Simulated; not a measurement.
```json
{"subject": "Ca2MnS4, from a guessed structure to a relaxed one", "lattice_ang": [[-2.2454, 2.2454, 7.0133], [2.2454, -2.2454, 7.0133], [2.2454, 2.2454, -7.0133]], "atoms": [["Mn", 1.0, 1.0, 0.0], ["Ca", 0.6392, 0.6392, 1.0], ["Ca", 0.3608, 0.3608, 1.0], ["S", 0.8327, 0.8327, 1.0], ["S", 0.1673, 0.1673, 1.0], ["S", 0.5, 1.0, 0.5], ["S", 1.0, 0.5, 0.5]], "method": "DFT, PBEsol, plane-wave PAW, files of the set soft_1, scalar-relativistic, ferromagnetic start, cell and ions relaxed at zero pressure; PAW set soft_1 (and 1 further level or step)", "program": "unnamed code", "settings_of_one_run": "cutoff 420 eV, 8×8×8 k-mesh, Fermi-Dirac occupations, smearing width 0.05 eV, collinear spin, PAW set soft 1, starting moments 4 0 0 0 0 0 0 μB", "cost": "2 runs, 1.8 min in all on 4 threads of Arm Neoverse V1, shared host (the runs of this entry)", "notes": "The run is spin-polarised, with a total moment of 3.24 μB a cell (absolute 3.57). Bands cross the Fermi level, so it is a metal or semimetal at this level.", "results": {"space_group_relaxed": "I4/mmm", "conventional_cell": "a = 4.491, b = 4.491, c = 14.027 Å; α = 90.0°, β = 90.0°, γ = 90.0°", "volume_per_atom": "20.21 Å³ (guess 21.55)", "total_moment": "3.24 μB in the cell of 7 atoms"}}
```

[Logs are printed without paths, hosts, clocks, repeated set-up lines and the standing remarks that a program may print on its own settings, such as how far it seeks lower states.]

[Hosts, paths, dates, database ids (printed as entryN), source tags and the programs' standing remarks are cut or masked in the printed files.]
